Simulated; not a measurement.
**Ga2S3 (Cc): the gap under strain at three levels**

Aim: how the gap of Ga2S3 (Cc) follows strain, by a semilocal functional, a hybrid and G0W0.

Calculated with an electronic-structure code; a semilocal functional, HSE06 and G0W0, plane waves, PAW.

### Step 1. Starting point

The structure is monoclinic, space group Cc (No. 9). The conventional cell has a = 11.107 Å, b = 6.395 Å, c = 7.021 Å, α = 90.00°, β = 121.17°, γ = 90.00°. Ga has 4 S at 2.20 to 2.32 Å nearest. Nearest to Ga lie 4 S at 2.20 to 2.32 Å. Nearest to S lie 2 Ga at 2.20 Å. Nearest to S lie 3 Ga at 2.30 to 2.32 Å. Nearest to S lie 3 Ga at 2.31 to 2.32 Å. Farther neighbours and most contacts between anions are not listed.

The cell is from the Crystallography Open Database; the positions were relaxed with LDA.

### Step 2. Unstrained: LDA

This step: DFT, LDA, plane waves, PAW; PAW set soft_1.

Input file input.yaml:

```yaml
crystal:
  lattice:
    - [5.5535, -3.1975, 0.0]
    - [5.5535, 3.1975, 0.0]
    - [-3.6339226554, 0.0, 6.0074160114]
  atoms:
    - { symbol: Ga, position: [0.6378964929, 0.4455364182, 0.1261152226] }
    - { symbol: Ga, position: [0.4455364182, 0.6378964929, 0.6261152226] }
    - { symbol: Ga, position: [0.2668688595, 0.1342642115, 0.1158693832] }
    - { symbol: Ga, position: [0.1342642115, 0.2668688595, 0.6158693832] }
    - { symbol: S, position: [0.9067392552, 0.0844144226, 0.9803411262] }
    - { symbol: S, position: [0.0844144226, 0.9067392552, 0.4803411262] }
    - { symbol: S, position: [0.4311756945, 0.2444801471, 0.5004112322] }
    - { symbol: S, position: [0.2444801471, 0.4311756945, 1.0004112322] }
    - { symbol: S, position: [0.5882546998, 0.7589497987, 0.0100730357] }
    - { symbol: S, position: [0.7589497987, 0.5882546998, 0.5100730357] }
kpoints:
  mp_grid: { grid: [4, 4, 4] }
  band_path:
    path:
      - [0.0, 0.0, 0.0]
      - [-0.36320096, 0.36320096, 0.0]
      - [-0.63679904, -0.36320096, 0.0]
      - [-0.5, -0.5, 0.0]
      - [-0.5, -0.5, 0.5]
      - [-0.72948728, -0.27051272, 0.5]
      - [-0.27051272, 0.27051272, 0.5]
      - [0.0, 0.0, 0.5]
    npoints: 1
hamiltonian:
  xc: lda
  pseudopotentials: { kind: paw, paw: { folder: soft_1 }, xc_functional: pbe }
scf:
  occupations: { method: fermi_dirac, width: 0.02 }
  n_extra_bands: 7
output:
  eigenvalues: true
```

On the command line:

```console
> dft run input.yaml --threads 4 --pin off --max-ram 138240MiB --backend cuda --events-out ev --progress --plain --runs-dir out --devices 1 --max-vram 26GiB
```

Numbers of over 12 decimals in the logs are rounded to 6 here.

Output:

```text
scf.n_extra_bands = 7 over 44 filled bands (N_el = 88.0): the run solves 51 bands
GPUs: using 1 of 1 available (devices: 1).
Engine: dft, x86_64-unknown-linux-gnu
Pseudopotentials: kind: paw
Pseudopotential: Ga, paw, valence charge 13, recommended cutoff 420 eV (normal), soft_1/Ga.paw
Pseudopotential: S, paw, valence charge 6, recommended cutoff 420 eV (normal), soft_1/S.paw
Functional definition: SPW92
  exchange = slater_x
  correlation = pw_c
device memory: the entry about to start is reckoned to put 3.7 GiB on a device that reports 57.1 GiB free (of which the cap on the GPU budget leaves the run 26.0 GiB)
GPU FFT provider: cuFFT
GPU libraries: cuBLAS 13.8.2, cuFFT 12.4.0, cuSOLVER 12.3.4
Crystal: 10 atoms, lattice volume = 213.351 Å³
Basis set: ecut = 420 eV, 4167 PW (Γ)
Bands: 51, of which v1, the nominal top of the filled ones, is band 44 counted from 1 (43 counted from 0)
Symmetry: 2 space group operations
Space group: Cc (ITA 9), of the structure as read, at distance tolerance 6.0e-5 Å
k-points: 24 of 64 (time reversal used)
Non-local potential: Ga, projectors of the file, l = 0: 2, l = 1: 2, l = 2: 3, l = 3: 1
Non-local potential: S, projectors of the file, l = 0: 2, l = 1: 2, l = 2: 1
PAW form: soft (Blöchl's): semilocal exchange-correlation on the pseudo side does not see the compensation charge
PAW frozen core: Ga, regenerated for the run's functional, and the local potential with it (the file was generated under x = pbe(κ = 0.804, μ = 0.219515), c = pbe(β = 0.066725))
PAW frozen core: S, regenerated for the run's functional, and the local potential with it (the file was generated under x = pbe(κ = 0.804, μ = 0.219515), c = pbe(β = 0.066725))
PAW one-centre angular grid: Ga, 590 points (default); XC on 64 Gauss nodes
PAW one-centre angular grid: S, 110 points (default); XC on 64 Gauss nodes
Initial density: superposition of atomic densities (chi_scale 0.1, normalization cell, long waves kept (reshape's long-wave potential 0.05 eV rms))
Initial wavefunctions: pseudopotential atomic-orbital guess
GPU buffer pool allocated for 97200 grid points (all kernels)
GPU transforms: local potential and band sums: pruned to the plane-wave sphere, on 45×45×48
Functional: x = slater, c = lda
SCF iter   1: F=—  HF=-20053.030778 eV  |F-HF|=—  |Δ(HF+E_count)|=         —  Δρ=4.88e-2  dr2=3.49e0  ethr=3.10e-3  ⟨swp⟩=8.5  Hψ=5632  notcnv=0
preconditioner: auto → Resta (q_TF=auto, 2.354 Å⁻¹)  ε∞=4.0  [insulator: Δε(μ)=2.011 eV  Ē_g=13.806 eV  σ=0.020 eV  W_gap=1.00  n_scr=52 (ndim 8)  ℏωp=23.8 eV  f_vac=0.000  D(μ)=0.00/eV (n_scr^D=0)  ε∞_Penn≈4.0]
SCF iter   2: F=—  HF=-20052.144605 eV  |F-HF|=—  |Δ(HF+E_count)|=   8.86e-1  Δρ=2.29e-2  dr2=8.54e-1  ethr=3.10e-3  ⟨swp⟩=4.0  Hψ=2621  notcnv=0  defer=72
SCF iter   3: F=—  HF=-20051.849355 eV  |F-HF|=—  |Δ(HF+E_count)|=   2.95e-1  Δρ=6.26e-3  dr2=6.83e-2  ethr=9.71e-4  ⟨swp⟩=3.0  Hψ=2483  notcnv=0  defer=72
SCF iter   4: F=—  HF=-20051.798318 eV  |F-HF|=—  |Δ(HF+E_count)|=   5.10e-2  Δρ=2.13e-3  dr2=1.01e-2  ethr=7.76e-5  ⟨swp⟩=3.0  Hψ=2394  notcnv=0  defer=72
SCF iter   5: F=—  HF=-20051.799604 eV  |F-HF|=—  |Δ(HF+E_count)|=   1.29e-3  Δρ=7.60e-4  dr2=1.68e-3  ethr=1.15e-5  ⟨swp⟩=2.0  Hψ=2304  notcnv=0  defer=72
SCF iter   6: F=—  HF=-20051.799287 eV  |F-HF|=—  |Δ(HF+E_count)|=   3.17e-4  Δρ=2.15e-4  dr2=1.44e-4  ethr=1.91e-6  ⟨swp⟩=2.6  Hψ=1964  notcnv=0  defer=72
SCF iter   7: F=—  HF=-20051.799385 eV  |F-HF|=—  |Δ(HF+E_count)|=   9.72e-5  Δρ=8.15e-5  dr2=1.94e-5  ethr=1.63e-7  ⟨swp⟩=2.7  Hψ=2379  notcnv=0  defer=72
SCF iter   8: F=—  HF=-20051.799514 eV  |F-HF|=—  |Δ(HF+E_count)|=   1.29e-4  Δρ=2.42e-5  dr2=1.56e-6  ethr=2.20e-8  ⟨swp⟩=3.0  Hψ=2328  notcnv=0  defer=72
SCF iter   9: F=—  HF=-20051.799514 eV  |F-HF|=—  |Δ(HF+E_count)|=   6.49e-7  Δρ=1.36e-5  dr2=4.57e-7  ethr=1.78e-9  ⟨swp⟩=2.0  Hψ=2208  notcnv=0  defer=72
SCF iter  10: F=-20051.799514 eV  HF=-20051.799514 eV  |F-HF|=5.50e-8  |Δ(HF+E_count)|=   2.38e-7  Δρ=4.13e-6  dr2=3.06e-8  ethr=1.14e-10  ⟨swp⟩=10.8  Hψ=4750  notcnv=0
SCF 1 converged in 10 iterations: F = -20051.799514 eV  dr2 = 3.06e-8
[...]
device memory: the entry about to start is reckoned to put 5.0 GiB on a device that reports 57.1 GiB free (of which the cap on the GPU budget leaves the run 26.0 GiB)
NSCF: frozen V_eff on 8 k-points
SCF converged after 10 iterations
Free energy (F): -20051.799514 eV
Harris-Foulkes:  -20051.799514 eV  (|F-HF|=5.50e-8)
Internal energy: -20051.799514 eV  (E = F + TS)
E sigma→0 (E₀):  -20051.799514 eV
Fermi energy:    6.338126 eV
--- Per-component energies (eV) ---
  E_band       = -378.178886
  E_kinetic    = 1082.867361
  E_local      = -8034.615308  (includes V_loc(G=0)·N_el)
  E_nonlocal   = -145.669207
  E_hartree    = 4578.078093
  E_xc         = -778.783376
  E_vxc        = -720.136258  (∫ρ·V_xc dr)
  E_paw        = -11132.112014  (= ΣΔE_a)
  E_vpaw       = -1716.778000  (= ΣTr[D̂ρ^β])
  E_aug_tail   = -0.000851  (compensation charges beyond the density's cutoff)
  E_ewald      = -5629.397323
  E_core_change = 7.833111  (= ΣΔE_core)
  E_smearing   = -0.000000  (= −TS)
  E_closure    = 0.000000  (closes the sum)
  Σ components = -20051.799514   (vs F -20051.799514, Δ=0.00e0)
--- Band table (eV; the first three rows and the last of 24) ---
  k-point 0: bands = [... 40 lower, 4.4474, 4.8374, 4.9981, 5.4877, 7.1838, 7.7351, 8.4652, 8.7507, ... 3 higher]
  k-point 1: bands = [... 40 lower, 4.4566, 4.4681, 4.9035, 5.1728, 7.8758, 8.0049, 8.7426, 8.8513, ... 3 higher]
  k-point 2: bands = [... 40 lower, 4.3771, 4.3771, 4.9033, 4.9033, 8.3263, 8.3263, 9.0329, 9.0329, ... 3 higher]
  k-point 23: bands = [... 40 lower, 4.0283, 4.0283, 4.9140, 4.9140, 7.9008, 7.9008, 8.6997, 8.6997, ... 3 higher]
```

It took 11 s on 1 × NVIDIA H100 80GB HBM3 (shared by 3 runs) with 4 threads of AMD EPYC 7R13 (Zen 3), shared host; peak memory 0.91 GiB; 6.1 s of CPU time.

The column dr2 measures how far the density is from self-consistency, as an energy; F and HF (Harris–Foulkes) agree once it is small.

This step gave:

```
gap                  : 1.696 eV
valence top at       : Γ
conduction bottom at : Γ
least direct gap     : 1.696 eV
```

The gap is direct, at Γ.

### Step 3. Unstrained: G0W0

Now the one-shot GW correction: screening in the RPA, then the self-energy of the levels asked for. This step takes PAW set soft_1 files.

This step: G0W0 on LDA, plane waves, PAW; PAW set soft_1.

input.yaml, the sections that differ from step 2:

```yaml
kpoints:
  mp_grid: { grid: [2, 2, 2] }
scf:
  occupations: { method: fixed }
gw:
  n_empty_bands: 802
  ecut_chi: 140
  qp_bands: [v3, c3]
  qp_kpoints: band_edges
  screening: { model: contour_deformation }
# crystal, hamiltonian: as in step 2
# output: removed
```

Output:

```text
GPUs: using 1 of 1 available (devices: 1).
[...]
concurrent solve slots: 3 of 4 are kept, ahead of what memory takes: no pass of the eigensolver takes more rounds on 3
[...]
GPU FFT provider: cuFFT
GPU libraries: cuBLAS 13.8.2, cuFFT 12.4.0, cuSOLVER 12.3.4
Crystal: 10 atoms, lattice volume = 213.351 Å³
Basis set: ecut = 420 eV, 4167 PW (Γ)
Bands: 54, of which v1, the nominal top of the filled ones, is band 44 counted from 1 (43 counted from 0)
Symmetry: 2 space group operations
[...]
k-points: 6 of 8
[...]
GPU buffer pool allocated for 97200 grid points (all kernels)
[...]
SCF iter   1: F=—  HF=-20052.931984 eV  |F-HF|=—  |Δ(HF+E_count)|=         —  Δρ=4.90e-2  dr2=3.52e0  ethr=3.10e-3  ⟨swp⟩=5.0  Hψ=1117  notcnv=0  defer=44
[...]
SCF iter   9: F=-20051.696091 eV  HF=-20051.696091 eV  |F-HF|=7.89e-8  |Δ(HF+E_count)|=   2.95e-7  Δρ=5.90e-6  dr2=9.18e-8  ethr=1.14e-10  ⟨swp⟩=11.3  Hψ=1850  notcnv=0
SCF 1 converged in 9 iterations: F = -20051.696091 eV  dr2 = 9.18e-8
[...]
NSCF: frozen V_eff on 6 k-points
[...]
G₀W₀ screening: q 1/6
[... further progress lines ...]
[...]
SCF converged after 9 iterations
Free energy (F): -20051.696091 eV
[...]
Internal energy: -20051.696091 eV  (E = F + TS)
E sigma→0 (E₀):  -20051.696091 eV
Fermi energy:    5.494052 eV
[...]
--- Band table (eV; the first three rows and the last of 6) ---
  k-point 0: bands = [... 40 lower, 4.4533, 4.8445, 5.0058, 5.4941, 7.1866, 7.7374, 8.4682, 8.7543, ... 6 higher]
  k-point 1: bands = [... 40 lower, 4.3842, 4.3842, 4.9099, 4.9099, 8.3288, 8.3288, 9.0354, 9.0354, ... 6 higher]
  k-point 2: bands = [... 40 lower, 4.0308, 4.1396, 4.3200, 5.3562, 7.8563, 7.9850, 8.5079, 8.7935, ... 6 higher]
  k-point 5: bands = [... 40 lower, 4.0342, 4.0342, 4.9203, 4.9203, 7.9038, 7.9038, 8.7029, 8.7029, ... 6 higher]
--- G₀W₀: contour deformation, 7 samples at zero and on the imaginary axis and 1 off it, 8 q-points, 802 empty bands' worth ---
  eigenvalues of the whole cell's RPA ε∞ on this k-mesh (on a slab, of 1 + 4πα/V) = 6.9735, 7.1386, 7.8673; static W/v taken at q = 0 is 0.136842
  gw.qp_kpoints: band_edges: 6 of 6 stored k-points solved, in 1 pass; an edge of the gap read off the rows below is read off those points alone
    ik  band        ε_KS         Σx   Σc(E_QP)       V_xc       Z   E_QP_lin       E_QP  E_QP is
     0    42      4.8445   -19.2703     2.0715   -16.5583  0.7442     4.1950     4.2041  root
     0    43      5.0058   -19.0689     2.1904   -16.2191  0.7407     4.3361     4.3465  root
     0    44      5.4941   -18.6809     2.2271   -15.7846  0.7371     4.8139     4.8250  root
     0    45      7.1866   -10.1396    -4.2547   -15.0485  0.7727     7.8491     7.8407  root
     0    46      7.7374    -9.5195    -4.2444   -14.4398  0.7725     8.4225     8.4133  root
     0    47      8.4682    -9.4596    -4.4104   -14.5381  0.7683     9.1461     9.1362  root
     1    42      4.3842   -19.0921     2.2391   -16.1902  0.7427     3.7113     3.7216  root
     1    43      4.9099   -18.5985     2.3529   -15.5581  0.7348     4.2098     4.2223  root
[...]
5    44      4.9203   -18.3416     2.3843   -15.2638  0.7332     4.2139     4.2269  root
     5    45      7.9038    -9.2867    -4.2083   -14.1222  0.7741     8.5389     8.5310  root
     5    46      7.9038    -9.2867    -4.2083   -14.1222  0.7741     8.5389     8.5310  root
     5    47      8.7029    -9.6112    -4.4735   -14.7804  0.7651     9.4096     9.3986  root
```

Elapsed: 23 s, on 1 × NVIDIA H100 80GB HBM3 (shared by 3 runs) with 4 threads; peak memory 2.2 GiB.

This step gave:

```
bands summed                                 : 846
RPA ε∞ on this mesh (eigenvalues)            : 6.974, 7.139, 7.867
plane waves in the screening matrix          : 805
q-points in the mesh                         : 8
G0W0 gap on the mesh                         : 3.016 eV
k of the valence top                         : 0, 0, 0
k of the conduction bottom                   : 0, 0, 0
starting gap on the mesh                     : 1.693 eV
Z at the valence top                         : 0.7371
Z at the conduction bottom                   : 0.7727
least direct G0W0 gap on the computed points : 3.016 eV
```

The gap on the mesh goes from 1.69 eV to 3.02 eV, a correction of +1.32 eV. Between the two edge states, bare exchange in place of the xc potential would open the gap by 7.81 eV, and correlation takes back 6.48 eV.

### Step 4. Unstrained: HSE06

The screened hybrid is the usual rung above semilocal functionals: a quarter of exact exchange, cut off beyond a few ångström.

This step: DFT, HSE06, plane waves, PAW; PAW set soft_1.

input.yaml, as its differences from that of step 3:

```diff
@@ -17,13 +17,21 @@
 kpoints:
-  mp_grid: { grid: [2, 2, 2] }
+  mp_grid: { grid: [4, 4, 2] }
+  band_path:
+    path:
+      - [0.0, 0.0, 0.0]
+      - [-0.36320096, 0.36320096, 0.0]
+      - [-0.63679904, -0.36320096, 0.0]
+      - [-0.5, -0.5, 0.0]
+      - [-0.5, -0.5, 0.5]
+      - [-0.72948728, -0.27051272, 0.5]
+      - [-0.27051272, 0.27051272, 0.5]
+      - [0.0, 0.0, 0.5]
+    npoints: 1
 hamiltonian:
-  xc: lda
-  pseudopotentials: { kind: paw, paw: { folder: soft_1 }, xc_functional: pbe }
+  xc: hse06
+  pseudopotentials: { kind: paw, paw: { folder: soft_1 } }
 scf:
   occupations: { method: fixed }
-gw:
-  n_empty_bands: 802
-  ecut_chi: 140
-  qp_bands: [v3, c3]
-  qp_kpoints: band_edges
-  screening: { model: contour_deformation }
+  n_extra_bands: 7
+output:
+  eigenvalues: true
```

Output:

```text
[...]
GPUs: using 1 of 1 available (devices: 1).
[...]
davidson cushion auto → on  (no smearing: the cushion is to keep the highest requested band from converging to the state above it; pin scf.eigensolver.cushion to override)
[...]
GPU FFT provider: cuFFT
GPU libraries: cuBLAS 13.8.2, cuFFT 12.4.0, cuSOLVER 12.3.4
Crystal: 10 atoms, lattice volume = 213.351 Å³
Basis set: ecut = 420 eV, 4167 PW (Γ)
Bands: 51, of which v1, the nominal top of the filled ones, is band 44 counted from 1 (43 counted from 0)
Symmetry: 2 space group operations
[...]
k-points: 14 of 32 (time reversal used)
[...]
GPU buffer pool allocated for 97200 grid points (all kernels)
[...]
SCF iter   1: F=—  HF=-20551.761496 eV  |F-HF|=—  |Δ(HF+E_count)|=         —  Δρ=5.16e-2  dr2=3.47e0  ethr=1.00e-1  ⟨swp⟩=5.0  Hψ=2229  notcnv=0
[...]
SCF iter   6: F=-20551.019830 eV  HF=-20551.019817 eV  |F-HF|=1.28e-5  |Δ(HF+E_count)|=   2.08e-4  Δρ=2.19e-4  dr2=7.50e-5  ethr=6.98e-7  ⟨swp⟩=4.0  Hψ=2386  notcnv=0
SCF 1 stopped early in 6 iterations: F = -20551.019830 eV  dr2 = 7.50e-5
[...]
GPU FFT provider: cuFFT
GPU libraries: cuBLAS 13.8.2, cuFFT 12.4.0, cuSOLVER 12.3.4
[...]
GPU buffer pool allocated for 97200 grid points (all kernels)
[...]
Exchange kernel: α = 0.2500, screened, ω = 0.2079 Å⁻¹, Wigner–Seitz truncation, v(0) = 1036.7431 eV·Å³, q-mesh 4×4×2, nearest image of the exchange supercell L = 14.04 Å, pair-density grid 25×25×30, without the augmentation charges, whose exchange is taken in its separable form by FFT convolution over the k-point mesh (sized by the pseudopotential files, 36×36×45 at the most), smooth part of the exact exchange by density-matrix convolution in up to 4.38 GiB of GPU memory as planned if the GPU has room (build and FFT work areas not counted)
Frozen-core exchange: fock
SCF iter   1: F=—  HF=-20556.757863 eV  |F-HF|=—  |Δ(HF+E_count)|=         —  Δρ=1.26e-2  dr2=1.41e-1  ethr=8.52e-7  ⟨swp⟩=9.1  Hψ=4926  notcnv=0
[...]
SCF iter   6: F=-20556.733463 eV  HF=-20556.733469 eV  |F-HF|=5.14e-6  |Δ(HF+E_count)|=   6.20e-5  Δρ=3.50e-5  dr2=1.65e-5  ethr=2.66e-7  ⟨swp⟩=3.0  Hψ=1870  notcnv=0
SCF 2 stopped early in 6 iterations: F = -20556.733463 eV  dr2 = 1.65e-5
hybrid outer 1: dexx = +4.295e-2 eV, tail = 1.82e-4 eV
GPU FFT provider: cuFFT
GPU libraries: cuBLAS 13.8.2, cuFFT 12.4.0, cuSOLVER 12.3.4
GPU buffer pool allocated for 97200 grid points (all kernels)
[...]
Frozen-core exchange: fock
SCF iter   1: F=—  HF=-20556.732249 eV  |F-HF|=—  |Δ(HF+E_count)|=         —  Δρ=4.69e-5  dr2=8.81e-6  ethr=1.04e-6  ⟨swp⟩=3.0  Hψ=1745  notcnv=0
[...]
SCF iter   4: F=-20556.732254 eV  HF=-20556.732254 eV  |F-HF|=6.72e-8  |Δ(HF+E_count)|=   9.41e-8  Δρ=5.19e-6  dr2=6.94e-8  ethr=3.87e-10  ⟨swp⟩=3.0  Hψ=2181  notcnv=0
SCF 3 converged in 4 iterations: F = -20556.732254 eV  dr2 = 6.94e-8
hybrid outer 2: dexx = +4.761e-6 eV, tail = 3.15e-7 eV, Δε = 2.58e-3 eV (about 1.25e-4 eV left of the loop's levels)
[...]
hybrid SCF converged: 2 outer / 10 inner (+6 warm-up), last move |dexx| = 4.76e-6 eV, tail = 3.15e-7 eV
Stability not checked: this state was not tested for a lower state beside it, because the functional holds exact exchange (a hybrid, or Hartree-Fock), whose exchange loop this test does not read (fock_operator; see scf.lower_state_search)
Free energy (F): -20556.732253 eV
Frozen-core exchange: fock
[...]
Internal energy: -20556.732253 eV  (E = F + TS)
E sigma→0 (E₀):  -20556.732253 eV
Fermi energy:    5.067783 eV
[...]
--- Band table (eV; the first three rows and the last of 14) ---
  k-point 0: bands = [... 40 lower, 3.9776, 4.4249, 4.5620, 5.0678, 8.1135, 8.6254, 9.3264, 9.6366, ... 3 higher]
  k-point 1: bands = [... 40 lower, 3.9106, 3.9106, 4.4486, 4.4486, 9.2681, 9.2681, 9.8139, 9.8139, ... 3 higher]
  k-point 2: bands = [... 40 lower, 3.5442, 3.9218, 4.2742, 5.0015, 8.7797, 8.9346, 9.3078, 9.7160, ... 3 higher]
  k-point 13: bands = [... 40 lower, 3.5880, 3.5880, 4.4567, 4.4567, 8.7518, 8.7518, 9.6218, 9.6218, ... 3 higher]
```

Elapsed: 40 s, on 1 × NVIDIA H100 80GB HBM3 (shared by 3 runs) with 4 threads; peak memory 1.4 GiB; 61 s of CPU time.

This step gave:

```yaml
gap: 3.046 eV
valence_top_at: Γ
conduction_bottom_at: Γ
least_direct_gap: 3.046 eV
exact_exchange_fraction: 0.25
```

The gap stands +1.35 eV against LDA.

(Part 1 of 4 ends here.)

[Paths, hosts, dates, memory and timing lines, banners, echoed tables and standing remarks are left out of the program output.]

[Logs are printed without paths, hosts, clocks, repeated set-up lines and the standing remarks that a program may print on its own settings, such as how far it seeks lower states.]

[Runs of the session that timed out or met a known fault of the program may be left out.]

[Cells called generated may have been cut or substituted from an entry of the Crystallography Open Database or the Materials Project.]

[Hosts, paths, dates, database ids (printed as entryN), source tags and the programs' standing remarks are cut or masked in the printed files.]
